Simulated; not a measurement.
# Phonon-limited resistivity of Bi2Pd (I4/mmm), part 2 of 3

The plan: relax Bi2Pd (I4/mmm), check its phonons, and, if the lattice is stable, compute its Eliashberg function and ρ(T). The first relaxation steps of the session are not shown, so no cell shown is the starting entry, unless a step says so.

DFT PBEsol, scalar-relativistic, plane waves, PAW; PAW set soft_1.

So far. Step 2 (Tight relaxation): The largest force is now 8.9e-4 eV/Å and the largest stress component 0.0062 GPa, small enough for phonons. The relaxed cell has a = 3.362, c = 12.790 Å (conventional setting).

**3. Resistivity: q 3×3×3, k 9×9×9, scattering 16×16×16**

Phonons, couplings and the Boltzmann equation in one run.

input.yaml

```yaml
crystal:
  lattice:
    - [-1.6809867171, 1.6809867171, 6.3948854473]
    - [1.6809867171, -1.6809867171, 6.3948854473]
    - [1.6809867171, 1.6809867171, -6.3948854473]
  atoms:
    - { symbol: Bi, position: [0.3630623932, 0.3630623932, 0.0] }
    - { symbol: Bi, position: [0.6369376068, 0.6369376068, 0.0] }
    - { symbol: Pd, position: [0.0, 0.0, 0.0] }
kpoints:
  mp_grid: { grid: [9, 9, 9] }
hamiltonian:
  xc: pbesol
  pseudopotentials: { kind: paw, paw: { folder: soft_1 }, xc_functional: pbe }
scf:
  occupations: { method: methfessel_paxton, width: 0.2 }
output:
  eigenvalues: true
phonons:
  method: dfpt
  qmesh: [3, 3, 3]
  temperatures: { t_max: 1000, t_step: 50 }
  qpath:
    path:
      - [[0.0, 0.0, 0.0], [0.0, 0.0, 0.5], [0.25, 0.25, 0.25], [0.0, 0.5, 0.0], [0.0, 0.0, 0.0], [0.5, 0.5, -0.5], [0.2672744, 0.7327256, -0.2672744]]
      - [[-0.2672744, 0.2672744, 0.2672744], [0.0, 0.0, 0.0]]
      - [[0.0, 0.0, 0.5], [-0.0345488, 0.0345488, 0.5]]
      - [[0.5, 0.5, -0.0345488], [0.5, 0.5, -0.5]]
    npoints: 10
  electrical_resistivity:
    mesh: [16, 16, 16]
    temperatures: [20.0, 50.0, 77.0, 100.0, 150.0, 200.0, 300.0, 400.0, 600.0, 800.0]
```

The run is started by

```console
$ dft run input.yaml --threads 4 --pin off --max-ram 12288MiB --backend cpu --events-out ev --progress --plain --runs-dir out
```

Numbers of over 12 decimals in the logs are rounded to 6 here.

Output:

```text
Warning: phonons: the dynamical matrix that this run interpolates holds no multipole term above the dipole-dipole one, and a site of this crystal is no centre of inversion, so its interpolated transverse optical and acoustic branches and sound speeds can stay off near Gamma, and the density of states and the thermodynamics with them. What a run solves at a wave vector of phonons.qpoints, Gamma apart, where the deck admits one, is free of this, and under fd what a larger phonons.supercell samples
[...]
Crystal: 3 atoms, lattice volume = 72.281 Å³
Basis set: ecut = 420 eV, 1417 PW (Γ), exchange–correlation on 96×96×96 points (8 copies of the dense FFT grid, shifted against one another)
Bands: 29, of which v1, the nominal top of the filled ones, is band 24 counted from 1 (23 counted from 0)
Symmetry: 16 space group operations
k-points: 75 of 729
[...]
SCF iter   1: F=—  HF=-31400.698295 eV  |F-HF|=—  |Δ(HF+E_count)|=         —  Δρ=1.79e-1  dr2=4.43e1  ethr=3.10e-3  ⟨swp⟩=5.9  Hψ=8695  notcnv=0
[...]
SCF iter  13: F=-31396.334479 eV  HF=-31396.334479 eV  |F-HF|=3.64e-12  |Δ(HF+E_count)|=  3.64e-12  S|Δr|=    0.00e0  Δρ=5.84e-8  dr2=2.51e-12  ethr=1.00e-12  ⟨swp⟩=7.6  Hψ=10158  notcnv=0
SCF 1 converged in 13 iterations: F = -31396.334479 eV  dr2 = 2.51e-12
[...]
iter 1 solved again at ethr=4.21e-8 eV; its pass at ethr=3.10e-3 eV (dr2=2.02e-5 eV) is discarded
SCF iter   1: F=—  HF=-31396.334453 eV  |F-HF|=—  |Δ(HF+E_count)|=         —  Δρ=4.17e-7  dr2=1.13e-10  ethr=4.21e-8  ⟨swp⟩=4.0  Hψ=15035  notcnv=0
eigensolver tolerance schedule: the retry pair's looser diagonalisation over-reported the residual by 179108.23 of it (diagonalisation noise at an unbounded share of the residual, at the tolerance the schedule requests for it); recorded, not acted on — ethr = c·dr2/N_el stays at c = 1.0e-1
[...]
SCF iter   2: F=—  HF=-31396.334479 eV  |F-HF|=—  |Δ(HF+E_count)|=   2.60e-5  S|Δr|=    0.00e0  Δρ=2.93e-7  dr2=6.00e-11  ethr=1.00e-12  ⟨swp⟩=3.2  Hψ=5644  notcnv=0
[...]
SCF iter   4: F=-31396.334479 eV  HF=-31396.334479 eV  |F-HF|=1.46e-11  |Δ(HF+E_count)|=  1.09e-11  S|Δr|=    0.00e0  Δρ=8.04e-8  dr2=3.34e-12  ethr=1.00e-12  ⟨swp⟩=2.0  Hψ=3988  notcnv=0
SCF 2 converged in 4 iterations: F = -31396.334479 eV  dr2 = 3.34e-12
phonons: the bands overlap, so this run is a metal and interpolates without the dipole-dipole term. If the crystal is really an insulator or semiconductor, its LO-TO splitting is missing
NSCF: frozen V_eff on 75 k-points
WARN: eigensolver did not converge (k=2): 1 band(s) unlocked after 20 sweeps at ethr=1.31e-12 eV (storage-precision floor; scheduled 1.00e-12 eV) (lowest unlocked band 28, counted from 0; max residual 3.74e-5 eV among the unlocked bands, 3.74e-5 eV over every band; other slots of this pass that fall short are told together in one closing line; warning suppressed until the next SCF loop or pass starts)
WARN: eigensolver did not converge in 5 slots of this pass, the one above among them; of largest residual over every band (k=2): 1 band(s) unlocked (lowest unlocked band 28, counted from 0; max residual 3.74e-5 eV among the unlocked bands, 3.74e-5 eV over every band); of lowest unlocked band (k=2): band 28
[...]
DFPT response loops at q = (0, 0, 0) (fractional): preconditioner auto → Kerker (q_TF=auto, 2.548 Å⁻¹) (partly filled bands, converged f_vac=0.000); β = 1.00, the filter's whole step (`scf.mixing.beta` (0.50) is not read by the response loops under this deck's `scf.mixing.preconditioner`; to damp them name `kerker` or `kerker_dos`, under which they read `scf.mixing.beta`, and type it under 1.00, their step now; both keys bind the ground state too); Broyden in place of MSR1
[...]
SCF iter   1: F=—  HF=-31400.698295 eV  |F-HF|=—  |Δ(HF+E_count)|=         —  Δρ=1.79e-1  dr2=4.43e1  ethr=3.10e-3  ⟨swp⟩=5.9  Hψ=8695  notcnv=0
[...]
SCF iter  13: F=-31396.334479 eV  HF=-31396.334479 eV  |F-HF|=3.64e-12  |Δ(HF+E_count)|=  3.64e-12  S|Δr|=    0.00e0  Δρ=5.83e-8  dr2=2.49e-12  ethr=1.00e-12  ⟨swp⟩=2.5  Hψ=4372  notcnv=0
SCF 3 converged in 13 iterations: F = -31396.334479 eV  dr2 = 2.49e-12
[...]
SCF converged after 13 iterations
Stability not checked: this state was not tested for a lower state beside it, because cold or Methfessel-Paxton smearing, or corrected tetrahedra, fill the levels in a way that the test cannot read (fill_not_monotonic; see scf.lower_state_search)
Free energy (F): -31396.334479 eV
[...]
Internal energy: -31396.330293 eV  (E = F + TS)
E sigma→0 (E₀):  -31396.333432 eV
Entropy (-TS):   -0.004186 eV (-1.395 meV/atom)
Fermi energy:    14.550975 eV
[...]
--- Band table (eV; the first three rows and the last of 75) ---
  k-point 0: bands = [... 20 lower, 11.7224, 11.9040, 16.4039, 16.9483, 16.9483, 17.6484, 17.6484, 19.2256, ... 1 higher]
  k-point 1: bands = [... 20 lower, 11.6716, 11.7272, 14.9989, 15.3508, 16.0810, 16.3823, 17.8174, 21.1899, ... 1 higher]
  k-point 2: bands = [... 20 lower, 11.6446, 11.7069, 13.1996, 14.0985, 14.5252, 14.8489, 17.9879, 21.1199, ... 1 higher]
  k-point 74: bands = [... 20 lower, 11.7928, 12.3236, 12.6183, 15.0869, 16.2374, 17.4695, 19.3260, 20.6526, ... 1 higher]
--- Phonons (Γ-DFPT): 4 representative perturbations + reference (Σ response iterations 16) ---
  ASR residual: 7.675e-5 → 0.000e0 eV/Å²; symmetrization residual: 1.638e-6 eV/Å²
  ASR residual per site (eV/Å²): 3.20e-6 3.20e-6 7.68e-5
  Γ frequencies (cm⁻¹): 0.00 0.00 0.00 39.91 39.91 84.45 84.45 97.15 98.80
--- Phonons (arbitrary-q DFPT): 6 irreducible q on the 3×3×3 mesh ---
  q = [0.0000, 0.0000, 0.0000] (star 1, of the zone-centre solve; hermiticity 7.47e-7, symmetrization 3.72e-13): -0.00 -0.00 0.00 39.91 39.91 84.45 84.45 97.15 98.80
  q = [0.0000, 0.0000, 0.3333] (star 4, 4 solved perturbations in 1260 linear systems a pass and spin channel, the states on 405 of 729 k-point pairs; hermiticity 2.74e-7, symmetrization 1.05e-12): 28.27 45.90 55.41 70.88 77.90 79.17 102.94 111.29 112.29
  q = [0.0000, 0.3333, 0.0000] (star 8, 6 solved perturbations on 405 of 729 k-point pairs; hermiticity 3.02e-7, symmetrization 9.91e-13): 35.49 35.63 47.32 48.37 71.62 83.16 93.03 100.87 109.52
[...]
sum rule: each row above includes the acoustic sum rule's correction from the zone centre's row sums; it moved no ω² by more than (0.44 cm⁻¹)²
  mesh force constants: q→R imaginary residual 0.00e0; ASR residual 7.675e-5 → 0.000e0 eV/Å²; symmetrization residual 1.776e-15 eV/Å²
  interpolated dispersion: 94 rows × 9 modes
  density of states and harmonic sums: on the 21×21×27 q-mesh, interpolated from the force constants of a 3×3×3 supercell (no non-analytic term)
  largest difference from the sums on the solved wave vectors: F 3.63e-2 eV, S 4.59e-5 and C_V 9.55e-6 eV/K
  zero-point energy: 0.039972 eV/cell   skipped modes (ω ≤ 0): 3   left out of the sums: 2.80e-5 of the cell's modes: C_V's classical limit lies that fraction below 3 k_B per atom; for a crystal, a wire or a layer, F and S can be off by more, and a phonons.interpolated_qmesh denser along its periods is the remedy for the sampling
--- Electrical resistivity: potentials and phonons of a 3×3×3 supercell ---
  scattering by harmonic phonons alone, with no dipole-dipole term; scattering by other electrons, impurities, surfaces and spin disorder is left out, and so is spin–orbit coupling
  the resistivity is that of a variational response, whose dependence on the energy is improved iteratively
  at the Fermi level of each mesh (of a tensor a third of its trace):
           mesh   spin    states/(eV spin)  plasma energy (eV)         λ      λ_tr    ħω_log (meV)
       16×16×16                     0.6366              6.5754    0.8396    0.8841           6.072
          8×8×8                     0.6254              6.3571    0.8324    0.8705           6.118
          4×4×4                     0.5165              5.1018    0.6987    0.7926           6.165
  resistivity on the deck's mesh, µΩ·cm:
     T (K)       trace/3  mesh converged            xx            yy            zz    lowest order   relaxation time
     20.00     5.6038e-1              no     5.1426e-1     5.1426e-1     6.5263e-1       7.0906e-1         5.4755e-1
     50.00      3.1642e0              no      2.8838e0      2.8838e0      3.7250e0        3.4036e0          3.0457e0
     77.00      5.5756e0              no      5.0806e0      5.0806e0      6.5657e0        5.8699e0          5.3597e0
    100.00      7.5521e0              no      6.8818e0      6.8818e0      8.8927e0        7.9107e0          7.2570e0
    150.00      1.1723e1              no      1.0686e1      1.0686e1      1.3799e1        1.2244e1          1.1263e1
    200.00      1.5820e1              no      1.4426e1      1.4426e1      1.8608e1        1.6513e1          1.5198e1
    300.00      2.3938e1              no      2.1856e1      2.1856e1      2.8104e1        2.4987e1          2.2996e1
    400.00      3.2024e1              no      2.9275e1      2.9275e1      3.7522e1        3.3441e1          3.0762e1
    600.00      4.8169e1              no      4.4113e1      4.4113e1      5.6282e1        5.0380e1          4.6260e1
    800.00      6.4285e1              no      5.8905e1      5.8905e1      7.5045e1        6.7415e1          6.1710e1
  mean free path at 20 K (of a tensor a third of its trace): 259 nm by what each carries, 210 by the Fermi surface alone
  Hall coefficient in a weak field at 20 K (a third of the trace): -1.844e-10 m³/C (as a tensor it moves by 14.9 % between the two finest meshes); by each state's relaxation time: -1.839e-10 m³/C; by a constant relaxation time: -1.340e-10 m³/C
[...]
the resistivity times a path that all electrons share, by the Fermi surface of the deck's mesh alone (a third of the trace): 1.176e-15 Ω·m²
  not converged in the mesh (λ_tr; the resistivity at 20 K by 11.15 %; the resistivity at 50 K by 10.99 %; the resistivity at 77 K by 10.95 %; the resistivity at 100 K by 10.91 %; the resistivity at 150 K by 10.75 %; the resistivity at 200 K by 10.58 %; the resistivity at 300 K by 10.30 %; the resistivity at 400 K by 10.08 %; the resistivity at 600 K by 9.65 %; the resistivity at 800 K by 9.14 %): between neighbourin [...]
  vibrations of 27 cells: unjudged by the run; compare a larger repeat
  the changes of the potential over all sites missed a rigid shift's by 0.00 % (the site terms' by 0.15 %)
  at the force constants' own smearing the fine mesh and the k-points of their solves give squared frequencies that differ by 37.5 % of the larger at the most, at (0.3333, -0.3333, 0.3333)
```

The job ended after 41 min (4 threads of Arm Neoverse V1, shared host; peak memory 8.2 GiB).

This step gave:

| Quantity | Value |
| --- | --- |
| zero point energy | 0.03997 eV/cell |
| share of imaginary modes in the plain interpolation between solved wavevectors | 0 |
| highest frequency, solved or plainly interpolated | 113.4 cm⁻¹ |
| Debye temperature (second moment) | 143 K |
| resistivity at 300 K | 23.94 μΩ cm, mean of the axes |
| coupling constant λ | 0.8396 |
| density of states at the Fermi level | 0.6366 states/eV a spin and cell |
| log mean phonon energy ħω_log | 6.072 meV |
| transport coupling constant λ_tr | 0.9122, 0.9122, 0.8278 (xx, yy, zz) |
| Drude plasma energy | 6.913, 6.913, 5.843 eV (xx, yy, zz) |
| resistivity times mean free path | 10.93, 10.93, 13.43 × 10⁻¹⁶ Ω m² (xx, yy, zz) |
| second-moment phonon energy ħω₂ | 7.548 meV, from the broadened α²F curve |

Solved on the 3×3×3 mesh alone; all other wavevectors are interpolated. Phonon branches along the path, in cm⁻¹:

```
     point  branch 1  branch 2  branch 3  branch 4  branch 5  branch 6  branch 7  branch 8  branch 9
         Γ         0         0         0        40        40        84        84        97        99
   halfway        14        45        51        63        65        79        95       107       111
         X        45        59        64        67        89        93       104       112       113
   halfway        47        57        65        67        90        93       104       112       113
         P        52        52        65        67        92        92       104       113       113
   halfway        32        58        65        69        73        81       105       109       111
         N        26        42        48        56        74        85       100       102       113
   halfway        28        34        45        46        65        83        87        99       106
         Γ         0         0         0        40        40        84        84        97        99
   halfway        13        13        32        42        42        83        83        92       105
         M        20        20        42        43        43        81        81        90       111
   halfway        22        32        40        42        68        82        86        99       110
         S        23        43        45        55        76        86        99       102       113
jump to S0        23        43        45        55        76        86        99       102       113
   halfway        30        39        44        46        66        82        89       100       106
         Γ         0         0         0        40        40        84        84        97        99
 jump to X        45        59        64        67        89        93       104       112       113
   halfway        45        59        64        67        89        93       104       112       113
         R        46        58        65        68        89        93       104       112       113
 jump to G        46        58        65        68        89        93       104       112       113
   halfway        34        46        51        65        76        79        92       104       107
         M        20        20        42        43        43        81        81        90       111
```

The phonon branches as a text plot (rows in cm⁻¹; labels by their first letter):

```
    111 |     *****************        ***********     ***    ***
    106 |   *** ***   *****    ***    *           **    ******
    102 | **** *   ***   *******  *  *     ******** *  *  *  **
     97 |***  *                 ******    *   * ** ****    *   *
     92 |    *    ****        **      * **  **         **   *   *
     87 |  **    ***  **        *      *   ****   **   ***   *
     83 |***           **  *****************   ********  ***  ***
     78 |   ******      ***             ***  *            *******
     73 |      ***       * ****             * ****        ***
     69 |      *  *******      *           *           ***   *
     64 |     *  ******* *      *         *       *    *  * *
     59 |    *  *  *    ***      *                 *   *   * **
     54 |   **    * * **  ****                ***   *   ***    *
     50 |  ** ** *  **     ****          *   *  **      ** ** * *
     45 |  *  * * **  *    *   ****    **   ****  ***  *  * ** **
     40 |**      *     *    **   *************  **** **    * ** *
     35 |  * *          *     ***     *     *   *   *       * **
     31 |   *   *              * *        **   *  **         *
     26 |                *****  * *                **         **
     21 |  *   *                 *   * *****  *                **
     17 | *   *                   *   *     **      *
     12 | *                       **                 *
      7 |    *                     ***               *
      2 |****                       *                 *
         Γ         X P      N       Γ   M    S|S     ΓR|G       M
```

The Eliashberg function α²F has structure finer than the step of the table below, so its rows give means over 0.25 meV, whole bins alone (the curve runs from 0.055 to 14.1 meV). Peaks (meV: height): α²F 3.715: 0.570, 6.931: 0.289, 9.481: 0.366, 10.146: 0.662, 12.475: 0.439, 13.362: 0.427; α²F tr 3.715: 0.716, 9.481: 0.366, 10.036: 0.581, 12.475: 0.464, 13.362: 0.427.

Eliashberg function α²F against phonon energy; means over each step:

```
phonon energy (meV)      α²F   α²F tr
               0.25        0        0
               0.50   1.0e-4   3.0e-6
               0.75   4.2e-4   1.3e-4
               1.00  0.00120   4.2e-4
               1.25  0.00245   9.5e-4
               1.50  0.00400  0.00196
               1.75  0.00641  0.00366
               2.00  0.00998  0.00637
               2.25   0.0152   0.0105
               2.50   0.0237   0.0178
               2.75   0.0335   0.0267
               3.00   0.0635   0.0645
               3.25    0.146    0.176
               3.50    0.411    0.528
               3.75    0.542    0.676
               4.00    0.451    0.552
               4.25    0.329    0.408
               4.50    0.236    0.286
               4.75    0.212    0.249
               5.00    0.199    0.231
               5.25    0.238    0.262
               5.50    0.239    0.243
               5.75    0.223    0.219
               6.00    0.233    0.232
               6.25    0.242    0.238
               6.50    0.245    0.239
               6.75    0.267    0.256
               7.00    0.283    0.266
               7.25    0.280    0.266
               7.50    0.241    0.231
               7.75    0.154    0.143
               8.00    0.113   0.0998
               8.25    0.112   0.0979
               8.50    0.157    0.144
               8.75    0.222    0.214
               9.00    0.240    0.233
               9.25    0.266    0.259
               9.50    0.338    0.333
               9.75    0.331    0.307
              10.00    0.578    0.520
              10.25    0.485    0.423
              10.50    0.246    0.221
              10.75    0.129    0.104
              11.00   0.0806   0.0573
              11.25   0.0830   0.0530
              11.50    0.111   0.0703
              11.75    0.142   0.0976
              12.00    0.208    0.159
              12.25    0.316    0.277
              12.50    0.426    0.446
              12.75    0.335    0.349
              13.00    0.255    0.246
              13.25    0.325    0.326
              13.50    0.332    0.357
              13.75    0.230    0.270
              14.00   0.0655   0.0785
```

Resistivity, by row:

```
T (K)  ρ_xx (μΩ cm)    ρ_yy    ρ_zz  ρ by Ziman's lowest order, mean  ρ by relaxation times, mean  within 2 % of the coarser mesh
   20        0.5143  0.5143  0.6526                           0.7091                       0.5476                              no
   50         2.884   2.884   3.725                            3.404                        3.046                              no
   77         5.081   5.081   6.566                             5.87                         5.36                              no
  100         6.882   6.882   8.893                            7.911                        7.257                              no
  150         10.69   10.69    13.8                            12.24                        11.26                              no
  200         14.43   14.43   18.61                            16.51                         15.2                              no
  300         21.86   21.86    28.1                            24.99                           23                              no
  400         29.27   29.27   37.52                            33.44                        30.76                              no
  600         44.11   44.11   56.28                            50.38                        46.26                              no
  800          58.9    58.9   75.04                            67.41                        61.71                              no
```

(Continued in part 3 of 3.)

[Logs are printed without paths, hosts, clocks, repeated set-up lines and the standing remarks that a program may print on its own settings, such as how far it seeks lower states.]

[Hosts, paths, dates, database ids (printed as entryN), source tags and the programs' standing remarks are cut or masked in the printed files.]
